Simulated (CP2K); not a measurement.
# Near-edge X-ray absorption of methyloxirane by TDDFT, part 2 of 2

Wanted: line positions and strengths at the O K edge of methyloxirane.

CP2K 2026.2; core excitations of methyloxirane by linear-response TDDFT with core-valence separation.

So far. Step 4 (GW2X correction, O K edge): Against PBEh(45%) in aug-cc-pVDZ, the leading line moves by +4.62 eV, to 535.30 eV. Step 5 (Another functional, O K edge): Against PBEh(45%) in aug-cc-pVDZ, the leading line moves by +5.69 eV, to 536.37 eV; the strength of O4's goes from 0.0370 to 0.0478.

## (6) Another basis, O K edge

Level of this step: core excitations by linear-response TDDFT with core-valence separation, all-electron GAPW, PBEh(45%) (CP2K).

Changed: basis from aug-cc-pVDZ to pc-2.

The input, run.inp:

```
&GLOBAL
  PROJECT mol
  RUN_TYPE ENERGY
  PRINT_LEVEL LOW
  PREFERRED_DIAG_LIBRARY SCALAPACK
&END GLOBAL
&FORCE_EVAL
  &DFT
    BASIS_SET_FILE_NAME EMSL_BASIS_SETS
    POTENTIAL_FILE_NAME POTENTIAL
    AUTO_BASIS RI_XAS MEDIUM
    CHARGE 0
    &MGRID
      CUTOFF 300
      REL_CUTOFF 50
      NGRIDS 5
    &END MGRID
    &QS
      METHOD GAPW
    &END QS
    &POISSON
      PERIODIC NONE
      PSOLVER WAVELET
    &END POISSON
    &SCF
      SCF_GUESS ATOMIC
      EPS_SCF 1.0E-07
      MAX_SCF 60
    &END SCF
    &XC
      &XC_FUNCTIONAL
        &HYB_GGA_XC_PBEH
          _BETA 0.45
        &END HYB_GGA_XC_PBEH
      &END XC_FUNCTIONAL
      &HF
        FRACTION 0.45
        &MEMORY
          MAX_MEMORY 4800
        &END MEMORY
      &END HF
    &END XC
    &XAS_TDP
      &DONOR_STATES
        DEFINE_EXCITED BY_INDEX
        ATOM_LIST 4
        STATE_TYPES 1s
        N_SEARCH 4
        LOCALIZE
      &END DONOR_STATES
      TAMM_DANCOFF T
      N_EXCITED 30
      GRID O 150 200
      &KERNEL
        RI_REGION 3
        &XC_FUNCTIONAL
          &HYB_GGA_XC_PBEH
            _BETA 0.45
          &END HYB_GGA_XC_PBEH
        &END XC_FUNCTIONAL
        &EXACT_EXCHANGE
          FRACTION 0.45
        &END EXACT_EXCHANGE
      &END KERNEL
    &END XAS_TDP
    &LOCALIZE
    &END LOCALIZE
  &END DFT
  &SUBSYS
    &CELL
      ABC 12 12 12
      PERIODIC NONE
    &END CELL
    &TOPOLOGY
      &CENTER_COORDINATES
      &END CENTER_COORDINATES
    &END TOPOLOGY
    &COORD
      C    -1.200883   -0.067522    0.372709
      C     0.051417    0.455129   -0.274275
      C     1.305536   -0.316831   -0.309470
      O     1.149433    0.785814    0.620898
      H    -0.950400   -0.762325    1.185079
      H    -1.792144    0.757497    0.794519
      H    -1.829835   -0.594568   -0.359625
      H    -0.094153    1.198007   -1.067319
      H     1.331852   -1.310260    0.149152
      H     2.029176   -0.144941   -1.111669
    &END COORD
    &KIND C
      BASIS_SET pc-2
      POTENTIAL ALL
    &END KIND
    &KIND O
      BASIS_SET pc-2
      POTENTIAL ALL
    &END KIND
    &KIND H
      BASIS_SET pc-2
      POTENTIAL ALL
    &END KIND
  &END SUBSYS
&END FORCE_EVAL
```

On the command line:

```bash
$ OMP_NUM_THREADS=2 cp2k.psmp -i run.inp -o run.out
```

Numbers of over 12 decimals in the logs are rounded to 6 here.

Output:

```text
 [... SCF ...]
 Total energy:                                              -192.976858
 [...]
  # Start of calculations for donor state of type 1s for atom   4 of kind O
    The following localized MO(s) have been associated with the donor state(s)
    based on the overlap with the components of a minimal STO basis:
                                             Spin   MO index     overlap(sum)
                                                1          1          0.99906
    The next best overlap for spin 1 is 0.00000 for MO with index    1
    Mulliken population analysis retricted to the associated MO(s) yields:
                                                  Spin  MO index     charge
                                                     1         1      1.000
    Calculations done:
    First singlet XAS excitation energy (eV):                530.166164
  !===========================================================================!
  !     End of TDDFPT driven X-rays absorption spectroscopy calculations      !
  !===========================================================================!
 ENERGY| Total FORCE_EVAL ( QS ) energy [hartree]           -192.976858
```

Run time: 53 s. Hardware: 2 threads of Arm Neoverse V1, shared host; peak memory 1.9 GiB.

Against PBEh(45%) in aug-cc-pVDZ, the leading line moves by -0.51 eV, to 530.17 eV; the strength of O4's goes from 0.0370 to 0.0418. The next line of O4 over the strength cut lies 0.42 eV higher, against 0.48.

```
              atom  energy (eV)  states  strength, one atom
O4 (bonded to 2 C)       530.17       1              0.0418
                         530.59       1              0.0448
                         533.90       1              0.0016
                         534.14       1              0.0016
```

## (7) Full TDDFT, O K edge

Changed: the Tamm–Dancoff approximation dropped. The orbitals of the earlier run with this functional and basis are copied in, so most of the SCF is skipped.

The input, run.inp:

```
&GLOBAL
  PROJECT mol
  RUN_TYPE ENERGY
  PRINT_LEVEL LOW
  PREFERRED_DIAG_LIBRARY SCALAPACK
&END GLOBAL
&FORCE_EVAL
  &DFT
    BASIS_SET_FILE_NAME EMSL_BASIS_SETS
    POTENTIAL_FILE_NAME POTENTIAL
    AUTO_BASIS RI_XAS MEDIUM
    CHARGE 0
    &MGRID
      CUTOFF 300
      REL_CUTOFF 50
      NGRIDS 5
    &END MGRID
    &QS
      METHOD GAPW
    &END QS
    &POISSON
      PERIODIC NONE
      PSOLVER WAVELET
    &END POISSON
    &SCF
      SCF_GUESS RESTART
      EPS_SCF 1.0E-07
      MAX_SCF 60
    &END SCF
    &XC
      &XC_FUNCTIONAL
        &HYB_GGA_XC_PBEH
          _BETA 0.45
        &END HYB_GGA_XC_PBEH
      &END XC_FUNCTIONAL
      &HF
        FRACTION 0.45
        &MEMORY
          MAX_MEMORY 4800
        &END MEMORY
      &END HF
    &END XC
    &XAS_TDP
      &DONOR_STATES
        DEFINE_EXCITED BY_INDEX
        ATOM_LIST 4
        STATE_TYPES 1s
        N_SEARCH 4
        LOCALIZE
      &END DONOR_STATES
      TAMM_DANCOFF F
      N_EXCITED 30
      GRID O 150 200
      &KERNEL
        RI_REGION 3
        &XC_FUNCTIONAL
          &HYB_GGA_XC_PBEH
            _BETA 0.45
          &END HYB_GGA_XC_PBEH
        &END XC_FUNCTIONAL
        &EXACT_EXCHANGE
          FRACTION 0.45
        &END EXACT_EXCHANGE
      &END KERNEL
    &END XAS_TDP
    &LOCALIZE
    &END LOCALIZE
  &END DFT
  &SUBSYS
    &CELL
      ABC 12 12 12
      PERIODIC NONE
    &END CELL
    &TOPOLOGY
      &CENTER_COORDINATES
      &END CENTER_COORDINATES
    &END TOPOLOGY
    &COORD
      C    -1.200883   -0.067522    0.372709
      C     0.051417    0.455129   -0.274275
      C     1.305536   -0.316831   -0.309470
      O     1.149433    0.785814    0.620898
      H    -0.950400   -0.762325    1.185079
      H    -1.792144    0.757497    0.794519
      H    -1.829835   -0.594568   -0.359625
      H    -0.094153    1.198007   -1.067319
      H     1.331852   -1.310260    0.149152
      H     2.029176   -0.144941   -1.111669
    &END COORD
    &KIND C
      BASIS_SET aug-cc-pVDZ
      POTENTIAL ALL
    &END KIND
    &KIND O
      BASIS_SET aug-cc-pVDZ
      POTENTIAL ALL
    &END KIND
    &KIND H
      BASIS_SET aug-cc-pVDZ
      POTENTIAL ALL
    &END KIND
  &END SUBSYS
&END FORCE_EVAL
```

Output:

```text
 [... SCF ...]
 Total energy:                                              -192.926899
 [...]
  # Start of calculations for donor state of type 1s for atom   4 of kind O
    The following localized MO(s) have been associated with the donor state(s)
    based on the overlap with the components of a minimal STO basis:
                                             Spin   MO index     overlap(sum)
                                                1          1          0.99668
    The next best overlap for spin 1 is 0.00000 for MO with index    1
    Mulliken population analysis retricted to the associated MO(s) yields:
                                                  Spin  MO index     charge
                                                     1         1      0.997
    Calculations done:
    First singlet XAS excitation energy (eV):                530.678611
  !===========================================================================!
  !     End of TDDFPT driven X-rays absorption spectroscopy calculations      !
  !===========================================================================!
 ENERGY| Total FORCE_EVAL ( QS ) energy [hartree]           -192.926899
```

Wall time 12 s (2 threads); peak memory 1.3 GiB; 21 s of CPU time.

Against PBEh(45%) in aug-cc-pVDZ, the leading lines stay where they were.

## (8) Scalar relativity, O K edge

Changed: relativity from none to ZORA.

The input, run.inp:

```
&GLOBAL
  PROJECT mol
  RUN_TYPE ENERGY
  PRINT_LEVEL LOW
  PREFERRED_DIAG_LIBRARY SCALAPACK
&END GLOBAL
&FORCE_EVAL
  &DFT
    BASIS_SET_FILE_NAME EMSL_BASIS_SETS
    POTENTIAL_FILE_NAME POTENTIAL
    AUTO_BASIS RI_XAS MEDIUM
    CHARGE 0
    &MGRID
      CUTOFF 300
      REL_CUTOFF 50
      NGRIDS 5
    &END MGRID
    &QS
      METHOD GAPW
    &END QS
    &POISSON
      PERIODIC NONE
      PSOLVER WAVELET
    &END POISSON
    &SCF
      SCF_GUESS ATOMIC
      EPS_SCF 1.0E-07
      MAX_SCF 60
    &END SCF
    &RELATIVISTIC
      METHOD ZORA
      ZORA_TYPE MP
      TRANSFORMATION ATOM
    &END RELATIVISTIC
    &XC
      &XC_FUNCTIONAL
        &HYB_GGA_XC_PBEH
          _BETA 0.45
        &END HYB_GGA_XC_PBEH
      &END XC_FUNCTIONAL
      &HF
        FRACTION 0.45
        &MEMORY
          MAX_MEMORY 4800
        &END MEMORY
      &END HF
    &END XC
    &XAS_TDP
      &DONOR_STATES
        DEFINE_EXCITED BY_INDEX
        ATOM_LIST 4
        STATE_TYPES 1s
        N_SEARCH 4
        LOCALIZE
      &END DONOR_STATES
      TAMM_DANCOFF T
      N_EXCITED 30
      GRID O 150 200
      &KERNEL
        RI_REGION 3
        &XC_FUNCTIONAL
          &HYB_GGA_XC_PBEH
            _BETA 0.45
          &END HYB_GGA_XC_PBEH
        &END XC_FUNCTIONAL
        &EXACT_EXCHANGE
          FRACTION 0.45
        &END EXACT_EXCHANGE
      &END KERNEL
    &END XAS_TDP
    &LOCALIZE
    &END LOCALIZE
  &END DFT
  &SUBSYS
    &CELL
      ABC 12 12 12
      PERIODIC NONE
    &END CELL
    &TOPOLOGY
      &CENTER_COORDINATES
      &END CENTER_COORDINATES
    &END TOPOLOGY
    &COORD
      C    -1.200883   -0.067522    0.372709
      C     0.051417    0.455129   -0.274275
      C     1.305536   -0.316831   -0.309470
      O     1.149433    0.785814    0.620898
      H    -0.950400   -0.762325    1.185079
      H    -1.792144    0.757497    0.794519
      H    -1.829835   -0.594568   -0.359625
      H    -0.094153    1.198007   -1.067319
      H     1.331852   -1.310260    0.149152
      H     2.029176   -0.144941   -1.111669
    &END COORD
    &KIND C
      BASIS_SET aug-cc-pVDZ
      POTENTIAL ALL
    &END KIND
    &KIND O
      BASIS_SET aug-cc-pVDZ
      POTENTIAL ALL
    &END KIND
    &KIND H
      BASIS_SET aug-cc-pVDZ
      POTENTIAL ALL
    &END KIND
  &END SUBSYS
&END FORCE_EVAL
```

Output:

```text
 [... SCF ...]
 Total energy:                                              -193.060235
 [...]
  # Start of calculations for donor state of type 1s for atom   4 of kind O
    The following localized MO(s) have been associated with the donor state(s)
    based on the overlap with the components of a minimal STO basis:
                                             Spin   MO index     overlap(sum)
                                                1          1          0.99483
    The next best overlap for spin 1 is 0.00000 for MO with index    1
    Mulliken population analysis retricted to the associated MO(s) yields:
                                                  Spin  MO index     charge
                                                     1         1      0.995
    Calculations done:
    First singlet XAS excitation energy (eV):                531.630315
  !===========================================================================!
  !     End of TDDFPT driven X-rays absorption spectroscopy calculations      !
  !===========================================================================!
 ENERGY| Total FORCE_EVAL ( QS ) energy [hartree]           -193.060235
```

It took 39 s on 2 threads; peak memory 1.4 GiB; 69 s of CPU time.

Against PBEh(45%) in aug-cc-pVDZ, the leading line moves by +0.95 eV, to 531.63 eV.

## (9) Another input, O K edge

In this try the input is made faulty on purpose, to show what that does.

The input, run.inp:

```
&GLOBAL
  PROJECT mol
  RUN_TYPE ENERGY
  PRINT_LEVEL LOW
  PREFERRED_DIAG_LIBRARY SCALAPACK
&END GLOBAL
&FORCE_EVAL
  &DFT
    BASIS_SET_FILE_NAME EMSL_BASIS_SETS
    POTENTIAL_FILE_NAME POTENTIAL
    AUTO_BASIS RI_XAS MEDIUM
    CHARGE 0
    &MGRID
      CUTOFF 300
      REL_CUTOFF 50
      NGRIDS 5
    &END MGRID
    &QS
      METHOD GAPW
    &END QS
    &POISSON
      PERIODIC NONE
      PSOLVER WAVELET
    &END POISSON
    &SCF
      SCF_GUESS RESTART
      EPS_SCF 1.0E-07
      MAX_SCF 60
    &END SCF
    &XC
      &XC_FUNCTIONAL
        &HYB_GGA_XC_PBEH
          _BETA 0.45
        &END HYB_GGA_XC_PBEH
      &END XC_FUNCTIONAL
      &HF
        FRACTION 0.45
        &MEMORY
          MAX_MEMORY 4800
        &END MEMORY
      &END HF
    &END XC
    &XAS_TDP
      &DONOR_STATES
        DEFINE_EXCITED BY_INDEX
        ATOM_LIST 4
        STATE_TYPES 1s
        N_SEARCH 4
        LOCALIZE
      &END DONOR_STATES
      TAMM_DANCOFF T
      N_EXCITED 30
      GRID O 150 200
      &KERNEL
        RI_REGION 3
        &XC_FUNCTIONAL
          &HYB_GGA_XC_PBEH
            _BETA 0.45
          &END HYB_GGA_XC_PBEH
        &END XC_FUNCTIONAL
      &END KERNEL
    &END XAS_TDP
    &LOCALIZE
    &END LOCALIZE
  &END DFT
  &SUBSYS
    &CELL
      ABC 12 12 12
      PERIODIC NONE
    &END CELL
    &TOPOLOGY
      &CENTER_COORDINATES
      &END CENTER_COORDINATES
    &END TOPOLOGY
    &COORD
      C    -1.200883   -0.067522    0.372709
      C     0.051417    0.455129   -0.274275
      C     1.305536   -0.316831   -0.309470
      O     1.149433    0.785814    0.620898
      H    -0.950400   -0.762325    1.185079
      H    -1.792144    0.757497    0.794519
      H    -1.829835   -0.594568   -0.359625
      H    -0.094153    1.198007   -1.067319
      H     1.331852   -1.310260    0.149152
      H     2.029176   -0.144941   -1.111669
    &END COORD
    &KIND C
      BASIS_SET aug-cc-pVDZ
      POTENTIAL ALL
    &END KIND
    &KIND O
      BASIS_SET aug-cc-pVDZ
      POTENTIAL ALL
    &END KIND
    &KIND H
      BASIS_SET aug-cc-pVDZ
      POTENTIAL ALL
    &END KIND
  &END SUBSYS
&END FORCE_EVAL
```

Output:

```text
 [... SCF ...]
 Total energy:                                              -192.926899
 [...]
  # Start of calculations for donor state of type 1s for atom   4 of kind O
    The following localized MO(s) have been associated with the donor state(s)
    based on the overlap with the components of a minimal STO basis:
                                             Spin   MO index     overlap(sum)
                                                1          1          0.99668
    The next best overlap for spin 1 is 0.00000 for MO with index    1
    Mulliken population analysis retricted to the associated MO(s) yields:
                                                  Spin  MO index     charge
                                                     1         1      0.997
    Calculations done:
    First singlet XAS excitation energy (eV):                533.693849
  !===========================================================================!
  !     End of TDDFPT driven X-rays absorption spectroscopy calculations      !
  !===========================================================================!
 ENERGY| Total FORCE_EVAL ( QS ) energy [hartree]           -192.926899
```

The job ended after 12 s (2 threads; peak memory 1.3 GiB).

The input has a fault: exact exchange is left out of the kernel though the ground state has it. Against PBEh(45%) in aug-cc-pVDZ, the leading line moves by +4.64 eV, to 535.32 eV; the strength of O4's goes from 0.0370 to 0.0016, so the two may not be the same state.

Exact exchange in the kernel carries most of the electron–hole attraction. Without it the lines fall back towards bare orbital-energy differences, higher up and mixed.

```
              atom  energy (eV)  states  strength, one atom
O4 (bonded to 2 C)       535.32       1              0.0016
                         535.84       1              0.0015
                         537.40       1              0.0018
                         537.68       1              0.0031
```

## (10) The O K edge level by level

```
           level  exact exchange (%)  O4 (eV)
       PBEh(45%)                  45   530.68
       PBEh(60%)                  60   536.37
PBEh(45%) + GW2X                  45   535.30
```

Leading lines.

## (11) Summary of results

* O 1s ionisation energy, PBEh(45%) + GW2X: O4 537.98 eV
* O K edge, leading lines, PBEh(45%) + GW2X: O4 535.30 eV

In words: ZORA raises the O K line by 0.95 eV in this basis. At the O K edge the leading line of O4 moves from 530.7 eV (PBEh(45%)) to 536.4 eV (PBEh(60%)); with GW2X it lies at 535.3 eV (PBEh(45%)). Lines are vertical, at one geometry, with no vibrational structure. GW2X ionisation energies and lines can be off by 1 to 2 eV either way, and a good line position may hide errors that cancel. These values hold no scalar relativity, about 0.4 eV for O 1s. Rydberg lines, and the discretised continuum above threshold, depend on the basis and the box.

[Banner, clock and machine lines of the logs are left out without a mark of their own.]

[Logs are printed without paths, hosts, clocks, repeated set-up lines and the standing remarks that a program may print on its own settings, such as how far it seeks lower states.]

[Hosts, paths, dates, database ids (printed as entryN), source tags and the programs' standing remarks are cut or masked in the printed files.]
